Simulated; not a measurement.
# Cs on Al(110): change of the work function, part 3 of 6

Wanted: Δφ(θ) for Cs/Al(110), starting from the longbridge site.

Plane-wave DFT, PBEsol, built-in PAW (the session's first sound run).

So far, work function, upper face (eV): step 2 (the clean slab) 4.05; step 3 (46 atoms, coverage 0.111 ML, cell 3x3) 2.44.

**4. Adsorbate added, k-mesh 4×5×1, coverage 0.25 ML**

System of this step: Cs/Al(110). The cell holds 21 atoms: 20 Al and 1 Cs. Cell: a = 8.100 Å, b = 5.728 Å, c = 26.835 Å, α = 90.0°, β = 90.0°, γ = 90.0°. Vacuum lies along c.

Another coverage, to see how the dipoles act on each other as their distance changes.

input.yaml reads:

```yaml
crystal:
  lattice:
    - [8.1, 0.0, 0.0]
    - [0.0, 5.7275649276, 0.0]
    - [0.0, 0.0, 26.8353118598]
  atoms:
    - { symbol: Al, position: [0.0, 0.0, 0.3353789979] }
    - { symbol: Al, position: [0.25, 0.25, 0.3887374697] }
    - { symbol: Al, position: [0.0, 0.0, 0.4401613802] }
    - { symbol: Al, position: [0.25, 0.25, 0.4948467812] }
    - { symbol: Al, position: [0.0, 0.0, 0.5433690735] }
    - { symbol: Al, position: [0.0, 0.5, 0.3353789979] }
    - { symbol: Al, position: [0.25, 0.75, 0.3887374697] }
    - { symbol: Al, position: [0.0, 0.5, 0.4401613802] }
    - { symbol: Al, position: [0.25, 0.75, 0.4948467812] }
    - { symbol: Al, position: [0.0, 0.5, 0.5433690735] }
    - { symbol: Al, position: [0.5, 0.0, 0.3353789979] }
    - { symbol: Al, position: [0.75, 0.25, 0.3887374697] }
    - { symbol: Al, position: [0.5, 0.0, 0.4401613802] }
    - { symbol: Al, position: [0.75, 0.25, 0.4948467812] }
    - { symbol: Al, position: [0.5, 0.0, 0.5433690735] }
    - { symbol: Al, position: [0.5, 0.5, 0.3353789979] }
    - { symbol: Al, position: [0.75, 0.75, 0.3887374697] }
    - { symbol: Al, position: [0.5, 0.5, 0.4401613802] }
    - { symbol: Al, position: [0.75, 0.75, 0.4948467812] }
    - { symbol: Al, position: [0.5, 0.5, 0.5433690735] }
    - { symbol: Cs, position: [0.25, 0.0, 0.6646210021] }
kpoints:
  mp_grid: { grid: [4, 5, 1] }
hamiltonian:
  xc: pbesol
scf:
  occupations: { method: fermi_dirac, width: 0.1 }
  convergence: { dr2_threshold: 1.0e-08 }
efield:
  axis: 3
  dipole_correction: true
  ramp_position: 0.97
  ramp_width: 0.06
relax:
  f_tol: 0.02
  max_steps: 60
  constraints: [{ sites: [0, 1, 5, 6, 10, 11, 15, 16] }]
output:
  bader: true
  dos: { projected: true, e_range: [-8, 4] }
  write_potential: true
  write_density: true
  volumetric_format: npy
  elf: true
```

Started as:

```bash
> dft run input.yaml --threads 4 --pin off --max-ram 6144MiB --backend cpu --events-out ev --progress --plain --runs-dir out
```

Numbers of over 12 decimals in the logs are rounded to 6 here.

Output:

```text
[...]
Crystal: 21 atoms, lattice volume = 1244.978 Å³
Basis set: ecut = 420 eV, 24405 PW (Γ), exchange–correlation on 120×80×360 points (8 copies of the dense FFT grid, shifted against one another)
Bands: 56, of which v1, the nominal top of the filled ones, is band 35 counted from 1 (34 counted from 0)
Symmetry: 4 space group operations
[...]
k-points: 9 of 20
[...]
SCF iter   1: F=—  HF=-16071.325718 eV  |F-HF|=—  |Δ(HF+E_count)|=         —  Δρ=2.71e-3  dr2=6.82e0  ethr=1.77e-3  p=0.855 e·Å  D=1.24e-1 V/Å  ΔV_dip=-3.33 eV  dr2_dipole=4.90e0  V_vac-E_F(+/−)=0.74/4.08 eV  ⟨swp⟩=19.0  Hψ=5286  notcnv=0
[...]
SCF iter  11: F=-16071.033203 eV  HF=-16071.033203 eV  |F-HF|=3.11e-9  |Δ(HF+E_count)|=   5.53e-9  Δρ=1.24e-7  dr2=4.09e-9  ethr=1.45e-11  p=0.644 e·Å  D=9.37e-2 V/Å  ΔV_dip=-2.51 eV  dr2_dipole=2.02e-9  V_vac-E_F(+/−)=1.51/4.02 eV  ⟨swp⟩=11.6  Hψ=3046  notcnv=0
SCF 1 converged in 11 iterations: F = -16071.033203 eV  dr2 = 4.09e-9
[...]
relax step   1: F+E_penalty+E_count = -16071.03320336 eV  Δ(F+E_penalty+E_count) = +0.000e0 eV  max|allowed force component| = 4.791e-1 eV/Å  Δτ_max = 0.0000 Å  (11 SCF iters, accepted)
[...]
SCF iter   1: F=—  HF=-16071.097740 eV  |F-HF|=—  |Δ(HF+E_count)|=         —  Δρ=5.49e-4  dr2=1.46e-2  ethr=1.61e-5  p=0.644 e·Å  D=9.37e-2 V/Å  ΔV_dip=-2.51 eV  dr2_dipole=5.58e-4  V_vac-E_F(+/−)=1.51/4.03 eV  ⟨swp⟩=2.6  Hψ=2089  notcnv=0
[...]
eigensolver tolerance schedule calibrated: the retry pair's looser diagonalisation under-reported the residual by θ = 0.24 (0.10/decade); ethr = c·dr2/N_el runs at the constant in force after the calibration composes with the one it found (an armed cap, an earlier calibration), c = 9.1e-2
[...]
SCF iter   2: F=—  HF=-16071.095955 eV  |F-HF|=—  |Δ(HF+E_count)|=   1.78e-3  Δρ=1.87e-4  dr2=1.96e-3  ethr=1.61e-5  p=0.653 e·Å  D=9.49e-2 V/Å  ΔV_dip=-2.55 eV  dr2_dipole=4.75e-4  V_vac-E_F(+/−)=1.48/4.02 eV  ⟨swp⟩=2.3  Hψ=987  notcnv=0  defer=1
[...]
SCF iter   9: F=-16071.095947 eV  HF=-16071.095947 eV  |F-HF|=9.28e-11  |Δ(HF+E_count)|=   4.71e-9  Δρ=1.43e-7  dr2=9.68e-10  ethr=1.32e-11  p=0.664 e·Å  D=9.65e-2 V/Å  ΔV_dip=-2.59 eV  dr2_dipole=8.84e-11  V_vac-E_F(+/−)=1.43/4.02 eV  ⟨swp⟩=10.8  Hψ=3384  notcnv=0
SCF 2 converged in 9 iterations: F = -16071.095947 eV  dr2 = 9.68e-10
relax step   2: F+E_penalty+E_count = -16071.09594728 eV  Δ(F+E_penalty+E_count) = -6.274e-2 eV  max|allowed force component| = 4.688e-1 eV/Å  Δτ_max = 0.1109 Å  (9 SCF iters, accepted)
SCF iter   1: F=—  HF=-16071.183500 eV  |F-HF|=—  |Δ(HF+E_count)|=         —  Δρ=7.94e-4  dr2=2.85e-2  ethr=4.48e-4  p=0.664 e·Å  D=9.65e-2 V/Å  ΔV_dip=-2.59 eV  dr2_dipole=3.80e-4  V_vac-E_F(+/−)=1.44/4.03 eV  ⟨swp⟩=4.6  Hψ=1612  notcnv=0
[...]
SCF iter   9: F=-16071.181812 eV  HF=-16071.181812 eV  |F-HF|=1.55e-9  |Δ(HF+E_count)|=   3.10e-9  Δρ=1.97e-7  dr2=2.14e-9  ethr=1.45e-11  p=0.685 e·Å  D=9.95e-2 V/Å  ΔV_dip=-2.67 eV  dr2_dipole=1.07e-10  V_vac-E_F(+/−)=1.35/4.02 eV  ⟨swp⟩=11.1  Hψ=3406  notcnv=0
SCF 3 converged in 9 iterations: F = -16071.181812 eV  dr2 = 2.14e-9
relax step   3: F+E_penalty+E_count = -16071.18181155 eV  Δ(F+E_penalty+E_count) = -8.586e-2 eV  max|allowed force component| = 3.139e-1 eV/Å  Δτ_max = 0.1951 Å  (9 SCF iters, accepted)
[...]
relax step   4: F+E_penalty+E_count = -16071.23858635 eV  Δ(F+E_penalty+E_count) = -5.677e-2 eV  max|allowed force component| = 1.517e-1 eV/Å  Δτ_max = 0.1966 Å  (8 SCF iters, accepted)
[...]
relax step   5: F+E_penalty+E_count = -16071.25725136 eV  Δ(F+E_penalty+E_count) = -1.867e-2 eV  max|allowed force component| = 3.905e-2 eV/Å  Δτ_max = 0.1950 Å  (8 SCF iters, accepted)
SCF iter   1: F=—  HF=-16071.258533 eV  |F-HF|=—  |Δ(HF+E_count)|=         —  Δρ=2.12e-4  dr2=2.40e-3  ethr=1.17e-5  p=0.639 e·Å  D=9.28e-2 V/Å  ΔV_dip=-2.49 eV  dr2_dipole=6.76e-4  V_vac-E_F(+/−)=1.52/4.01 eV  ⟨swp⟩=3.0  Hψ=1181  notcnv=0
[...]
SCF iter   7: F=-16071.258392 eV  HF=-16071.258392 eV  |F-HF|=3.64e-10  |Δ(HF+E_count)|=   8.02e-9  Δρ=2.14e-7  dr2=2.48e-9  ethr=1.45e-11  p=0.647 e·Å  D=9.41e-2 V/Å  ΔV_dip=-2.52 eV  dr2_dipole=4.37e-10  V_vac-E_F(+/−)=1.49/4.02 eV  ⟨swp⟩=9.9  Hψ=3201  notcnv=0
SCF 6 converged in 7 iterations: F = -16071.258392 eV  dr2 = 2.48e-9
relax step   6: F+E_penalty+E_count = -16071.25839199 eV  Δ(F+E_penalty+E_count) = -1.141e-3 eV  max|allowed force component| = 1.731e-2 eV/Å  Δτ_max = 0.0343 Å  (7 SCF iters, accepted)
[...]
SCF converged after 7 iterations
Free energy (F): -16071.258392 eV
[...]
Internal energy: -16070.925158 eV  (E = F + TS)
E sigma→0 (E₀):  -16071.091775 eV
Entropy (-TS):   -0.333234 eV (-15.868 meV/atom)
Fermi energy:    0.507469 eV
Dipole field:    D = 0.094095 V/Å  (p = 0.647391 e·Å, saw-weighted, corrected)
Work function:   Φ+ = 1.4908 eV   Φ− = 4.0159 eV
[...]
--- Forces (eV/Å), atoms counted from 1 ---
  atom   1  Al    -0.00312233     0.00000000     0.19107825
  atom   2  Al     0.00000000    -0.00217610    -0.21360739
  atom   3  Al     0.00210462     0.00000000    -0.00524317
  atom   4  Al     0.00000000     0.00205065    -0.00442153
  atom   5  Al     0.00401030     0.00000000     0.01299989
  atom   6  Al     0.02009521     0.00000000     0.29372470
  atom   7  Al     0.00000000     0.00217610    -0.21360739
  atom   8  Al    -0.00472897     0.00000000    -0.00597530
  atom   9  Al     0.00000000    -0.00205065    -0.00442153
  atom  10  Al    -0.00513128     0.00000000     0.00266831
  atom  11  Al     0.00312233     0.00000000     0.19107825
  atom  12  Al     0.00000000     0.03008327    -0.26549331
  atom  13  Al    -0.00210462     0.00000000    -0.00524317
  atom  14  Al     0.00000000     0.00239151     0.00292880
  atom  15  Al    -0.00401030     0.00000000     0.01299989
  atom  16  Al    -0.02009521     0.00000000     0.29372470
  atom  17  Al     0.00000000    -0.03008327    -0.26549331
  atom  18  Al     0.00472897     0.00000000    -0.00597530
  atom  19  Al     0.00000000    -0.00239151     0.00292880
  atom  20  Al     0.00513128     0.00000000     0.00266831
  atom  21  Cs     0.00000000     0.00000000    -0.01731447
  max |Σ_I F_I| component: 4.01e-6 eV/Å
--- Band table (eV; the first three rows and the last of 9) ---
  k-point 0: bands = [... 31 lower, -0.4935, -0.4082, -0.2870, 0.3096, 0.7018, 0.8417, 1.0765, 1.0791, ... 17 higher]
  k-point 1: bands = [... 31 lower, -0.2642, -0.2428, -0.1974, 0.3787, 0.4441, 0.5502, 0.5901, 1.0128, ... 17 higher]
  k-point 2: bands = [... 31 lower, 0.1906, 0.2488, 0.3551, 0.6275, 0.9098, 1.0028, 1.0689, 1.1175, ... 17 higher]
  k-point 8: bands = [... 31 lower, -0.4115, 0.3765, 0.4773, 0.6928, 0.6960, 0.9685, 0.9697, 1.5776, ... 17 higher]
--- Relaxed structure (6 steps of the walk, 6 accepted, 0 SCFs on fresh bases) ---
  F+E_penalty+E_count = -16071.25839199 eV   max|allowed force component| = 1.731e-2 eV/Å
  atoms:
    - { symbol: Al, position: [0.0, 0.0, 0.3353789979] }
    - { symbol: Al, position: [0.25, 0.25, 0.388737] }
    - { symbol: Al, position: [0.000304277, 0.0, 0.439276] }
    - { symbol: Al, position: [0.25, 0.247688, 0.496604] }
    - { symbol: Al, position: [-0.017026, 0.0, 0.540495] }
    - { symbol: Al, position: [0.0, 0.5, 0.3353789979] }
    - { symbol: Al, position: [0.25, 0.75, 0.388737] }
    - { symbol: Al, position: [0.00441341, 0.5, 0.441481] }
    - { symbol: Al, position: [0.25, 0.752312, 0.496604] }
    - { symbol: Al, position: [0.0020822, 0.5, 0.546744] }
    - { symbol: Al, position: [0.5, 0.0, 0.3353789979] }
    - { symbol: Al, position: [0.75, 0.25, 0.388737] }
    - { symbol: Al, position: [0.499696, 0.0, 0.439276] }
    - { symbol: Al, position: [0.75, 0.258610, 0.493134] }
    - { symbol: Al, position: [0.517026, 0.0, 0.540495] }
    - { symbol: Al, position: [0.5, 0.5, 0.3353789979] }
    - { symbol: Al, position: [0.75, 0.75, 0.388737] }
    - { symbol: Al, position: [0.495587, 0.5, 0.441481] }
    - { symbol: Al, position: [0.75, 0.741390, 0.493134] }
    - { symbol: Al, position: [0.497918, 0.5, 0.546744] }
    - { symbol: Cs, position: [0.25, 0.0, 0.639901] }
--- Bader charges: 21 sites ---
  site symbol  charge [e]  shift [e]
     0     Al      0.0466     0.0002
     1     Al     -0.0153     0.0000
     2     Al     -0.0757     0.0006
     3     Al      0.0131     0.0000
     4     Al     -0.1823     0.0002
     5     Al      0.0501     0.0000
     6     Al     -0.0153     0.0000
     7     Al     -0.0471     0.0001
     8     Al      0.0131     0.0000
     9     Al     -0.0897     0.0000
    10     Al      0.0466     0.0002
    11     Al     -0.0222     0.0000
    12     Al     -0.0757     0.0006
    13     Al      0.0060     0.0002
    14     Al     -0.1823     0.0002
    15     Al      0.0501     0.0000
    16     Al     -0.0222     0.0000
    17     Al     -0.0471     0.0001
    18     Al      0.0061     0.0002
    19     Al     -0.0897     0.0000
    20     Cs      0.6327     0.0000
  estimated error of the sums over rays = 5.4e-4 e
```

It took 2.8 min on 4 threads of Arm Neoverse V1, shared host; peak memory 2 GiB; 11 min of CPU time.

Step by step:

```csv
step,energy less that of the first step (eV),largest force component (eV/Å)
1,0.0000,0.4791
2,-0.0627,0.4688
3,-0.1486,0.3139
4,-0.2054,0.1517
5,-0.2240,0.0391
6,-0.2252,0.0173
```

Forces are held to the 4 operations that the run works with; a distortion that breaks them can't arise in this run.

The atoms that moved most (Å):

```csv
atom,dx,dy,dz,length
Cs21,0.000,0.000,-0.663,0.663
Al5,-0.138,0.000,-0.077,0.158
Al15,0.138,0.000,-0.077,0.158
Al20,-0.017,0.000,0.091,0.092
Al10,0.017,0.000,0.091,0.092
Al19,0.000,-0.049,-0.046,0.067
Al14,0.000,0.049,-0.046,0.067
Al8,0.036,0.000,0.035,0.050
```

The relaxed structure:

```
Al Cs
1.0
     8.10000    0.00000    0.00000
     0.00000    5.72756    0.00000
     0.00000    0.00000   26.83531
Al Cs
20 1
Direct
  0.00000 0.00000 0.33538
  0.25000 0.25000 0.38874
  0.00030 0.00000 0.43928
  0.25000 0.24769 0.49660
  0.98297 0.00000 0.54049
  0.00000 0.50000 0.33538
  0.25000 0.75000 0.38874
  0.00441 0.50000 0.44148
  0.25000 0.75231 0.49660
  0.00208 0.50000 0.54674
  0.50000 0.00000 0.33538
  0.75000 0.25000 0.38874
  0.49970 0.00000 0.43928
  0.75000 0.25861 0.49313
  0.51703 0.00000 0.54049
  0.50000 0.50000 0.33538
  0.75000 0.75000 0.38874
  0.49559 0.50000 0.44148
  0.75000 0.74139 0.49313
  0.49792 0.50000 0.54674
  0.25000 0.00000 0.63990
```

This step gave:

- energy at zero smearing: -16071.0918 eV
- work function, upper face: 1.491 eV
- work function, lower face: 4.016 eV
- dipole along the normal: 0.6474 e·Å
- step between the vacuum levels: -2.525 eV

The density of states has structure finer than the step of the table below, so its rows give means over 0.25 eV, whole bins alone (the curve runs from -8 to 1.98 eV). Peaks (eV: height): -3.910: 20.3, -2.110: 15.3, -0.150: 14.4, 0.180: 18.1, 0.570: 22.6, 1.140: 16.2, 1.770: 20.1.

Table of density of states by energy, zero at the Fermi level; means over each step:

energy (eV), density of states (states/eV a cell) and a bar from the least value:
```
    -7.75        5.8 ######
    -7.50        2.9 
    -7.25        4.4 ###
    -7.00        3.8 ##
    -6.75        4.0 ##
    -6.50        4.4 ###
    -6.25        6.1 #######
    -6.00        6.1 #######
    -5.75        4.7 ####
    -5.50        7.5 ##########
    -5.25        7.0 #########
    -5.00        5.2 #####
    -4.75        4.6 ####
    -4.50        7.5 ##########
    -4.25        6.6 ########
    -4.00        7.0 #########
    -3.75        6.0 #######
    -3.50        6.3 ########
    -3.25       10.0 ################
    -3.00        3.7 ##
    -2.75        9.2 ##############
    -2.50       10.0 ################
    -2.25       11.5 ###################
    -2.00       10.2 ################
    -1.75        4.3 ###
    -1.50        8.9 #############
    -1.25        8.1 ############
    -1.00       10.7 ##################
    -0.75        8.8 #############
    -0.50        6.1 #######
    -0.25        6.4 ########
     0.00        8.2 ############
     0.25       12.5 ######################
     0.50       16.2 ##############################
     0.75       13.4 ########################
     1.00       10.2 ################
     1.25       12.8 ######################
     1.50       11.0 ##################
     1.75       15.6 #############################
```

Projected DOS per atom over height of the atomic layer and energy from the Fermi level. Layers: Al4 Al4 Al4 Al4 Al4 Cs from below.

Values in states/eV, 22 rows by 6 columns, each cell a mean:
```
0.67 0.42 0.44 0.41 0.58 0.29
0.60 0.35 0.40 0.35 0.54 1.08
0.57 0.41 0.46 0.43 0.58 0.83
0.75 0.62 0.50 0.63 0.79 0.30
0.53 0.28 0.33 0.29 0.56 0.18
0.40 0.24 0.17 0.24 0.47 0.09
0.57 0.43 0.42 0.44 0.59 0.16
0.45 0.34 0.40 0.33 0.47 0.03
0.42 0.28 0.32 0.28 0.45 0.04
0.60 0.50 0.49 0.49 0.64 0.06
0.42 0.37 0.32 0.36 0.43 0.06
0.44 0.36 0.29 0.36 0.46 0.08
0.31 0.35 0.30 0.35 0.32 0.02
0.26 0.33 0.33 0.33 0.27 0.01
0.31 0.31 0.28 0.31 0.31 0.03
0.27 0.28 0.30 0.27 0.27 0.03
0.31 0.42 0.33 0.42 0.31 0.04
0.25 0.32 0.24 0.31 0.25 0.04
0.18 0.31 0.24 0.31 0.19 0.03
0.15 0.22 0.22 0.22 0.15 0.01
0.14 0.20 0.21 0.20 0.15 0.02
0.15 0.27 0.33 0.27 0.16 0.03
```
Columns: height of the atomic layer (Å) from 9 to 17.2 (not evenly spaced); rows upwards: energy from the Fermi level (eV) from -7.96 to 1.95.

ELF in the ca plane at fractional y = 0.000, with atoms of Al and Cs within 0.2 Å of it. It is the smooth field of the valence electrons, not physical close to the nuclei.

Values, 12 rows by 16 columns, each cell a mean:
```
0.68 0.26 0.60 0.41 0.29 0.66 0.25 0.53 0.59 0.06 0.01 0.00 0.00 0.00 0.00 0.00
0.59 0.62 0.60 0.54 0.48 0.58 0.60 0.60 0.42 0.08 0.01 0.00 0.00 0.00 0.00 0.00
0.18 0.40 0.55 0.39 0.30 0.46 0.48 0.26 0.10 0.03 0.01 0.00 0.00 0.00 0.00 0.00
0.27 0.46 0.56 0.43 0.34 0.49 0.53 0.36 0.16 0.04 0.01 0.00 0.00 0.00 0.00 0.00
0.68 0.58 0.62 0.55 0.47 0.62 0.51 0.62 0.51 0.09 0.01 0.00 0.00 0.00 0.00 0.00
0.64 0.22 0.58 0.34 0.24 0.66 0.22 0.51 0.54 0.05 0.02 0.01 0.00 0.00 0.00 0.00
0.68 0.26 0.60 0.40 0.28 0.63 0.35 0.59 0.28 0.37 0.28 0.04 0.01 0.00 0.00 0.00
0.60 0.62 0.60 0.55 0.49 0.57 0.63 0.41 0.49 0.84 0.71 0.14 0.01 0.01 0.00 0.00
0.18 0.39 0.55 0.40 0.32 0.53 0.49 0.16 0.70 0.31 0.80 0.23 0.01 0.01 0.00 0.00
0.27 0.45 0.56 0.43 0.36 0.54 0.52 0.19 0.68 0.51 0.80 0.22 0.01 0.01 0.00 0.00
0.69 0.57 0.62 0.56 0.48 0.59 0.63 0.52 0.38 0.79 0.62 0.10 0.01 0.01 0.00 0.00
0.65 0.24 0.58 0.35 0.24 0.64 0.25 0.55 0.34 0.20 0.15 0.02 0.01 0.00 0.00 0.00
```
Columns run along c (16.0 Å, from fractional 0.30 to 0.89 of the cell), rows up along a (8.1 Å). Atoms in or near the plane, at fractional coordinates: Al at (0.34, 0.00), Al at (0.44, 0.00), Al at (0.54, 0.98), Al at (0.34, 0.50), Al at (0.44, 0.50), Al at (0.54, 0.52), Cs at (0.64, 0.25).

Valence density in the ca plane at fractional y = 0.000, with atoms of Al and Cs within 0.2 Å of it. It is the smooth field of the valence electrons, not physical close to the nuclei.

Ten steps, logarithmic in the rise over the least value, from '0' (0.0 e/Å³) to '9' (1.1 e/Å³), each cell a mean:
```
55544666664456666544554321100000000000000000
45556666666566666655554321000000000000000000
34566666666666666666543211000000000000000000
23455666665555666665432210000000000000000000
23345566655555666654432110000000000000000000
22345566655555666554332100000000000000000000
23445566665555666655432110000000000000000000
34556666666666666665543210000000000000000000
45566666666666666655554311000000000000000000
55555666665556666544554321100000000000000000
55444566664456666544565322111000000000000000
55544666664456666555655433332100000000000000
45556666666566666666655556654210000000000000
34566666666666666665555688886421000000000000
23455666665556666655446899998631000000000000
23345566655555666554447998899742000000000000
22345566655555666554447997799742000000000000
23455566665555666654446899999641000000000000
34556666666666666665545799997531000000000000
45566666666666666666555567775320000000000000
55555666665556666655655444443210000000000000
55444566664456666544565432221000000000000000
```
Columns run along c (16.0 Å, from fractional 0.30 to 0.89 of the cell), rows up along a (8.1 Å). Atoms in or near the plane, at fractional coordinates: Al at (0.34, 0.00), Al at (0.44, 0.00), Al at (0.54, 0.98), Al at (0.34, 0.50), Al at (0.44, 0.50), Al at (0.54, 0.52), Cs at (0.64, 0.25).

Electrostatic potential energy in the ca plane at fractional y = 0.000, with atoms of Al and Cs within 0.2 Å of it. With pseudopotentials it is smooth inside the atoms' cores, unlike the true potential.

Ten even steps from '0' (-19 eV) to '9' (4 eV), each cell a mean:
```
61143057513412662264058999999999999999999999
74101378731015874111268999999999999999999999
87655788875567887433689999999999999999999999
99888888888888888878899999999999999999999999
99999888889998888999999999999999999999999999
99999887889998888999999999999999999999999999
99999888889998888889999999999999999999999999
98777888887778888656799999999999999999999999
86312588752136885201379999999999999999999999
73021168611203772143158999999999999999999999
61254057514621662264058999999999999999999999
62143057513412773131168988888999999999999999
74101378731015886312578876678889999999999999
87645788875567888777888631136789999999999999
99888888888888888899987300002688999999999999
99999888889998888999986000000588999999999999
99999887889998878999985000000578999999999999
99999888888998888999986100001688999999999999
98777888887778888888887510014788999999999999
86322588752236887544688764457889999999999999
73021168611203775110368888788899999999999999
61264057414621662153158999999999999999999999
```
Columns run along c (16.0 Å, from fractional 0.30 to 0.89 of the cell; values clipped at the 3rd and 97th percentile), rows up along a (8.1 Å). Atoms in or near the plane, at fractional coordinates: Al at (0.34, 0.00), Al at (0.44, 0.00), Al at (0.54, 0.98), Al at (0.34, 0.50), Al at (0.44, 0.50), Al at (0.54, 0.52), Cs at (0.64, 0.25).

The relaxation took 6 steps and lowered the energy by 0.23 eV; the largest force on the free atoms ends at 0.017 eV/Å.

By hand: a sheet of dipoles makes a step −p/(ε₀A) in the electron's potential. With e/ε₀ = 180.95 V·Å, p = 0.6474 e·Å and A = 46.39 Å², that is −180.95 × (0.6474) / 46.39 = -2.525 eV, and the two vacuum levels of the run differ by -2.525 eV.

The covered face has 1.49 eV, -2.56 eV against the clean one; the bare back face has moved by -0.03 eV, a measure of how thin the slab is.

(Part 3 of 6 ends here.)

[Logs are printed without paths, hosts, clocks, repeated set-up lines and the standing remarks that a program may print on its own settings, such as how far it seeks lower states.]

[Hosts, paths, dates, database ids (printed as entryN), source tags and the programs' standing remarks are cut or masked in the printed files.]

[Maps of the electrostatic potential energy from the program leave out the sawtooth potential of an applied field or a dipole correction, so their vacuum need not be flat; planar profiles and work functions include it.]

[The density of states shown here was stored with 400 of the rows of the run's finer table, so its peaks can read low, often by over a quarter, or be missed, and its means over a window can be off by a tenth or more.]
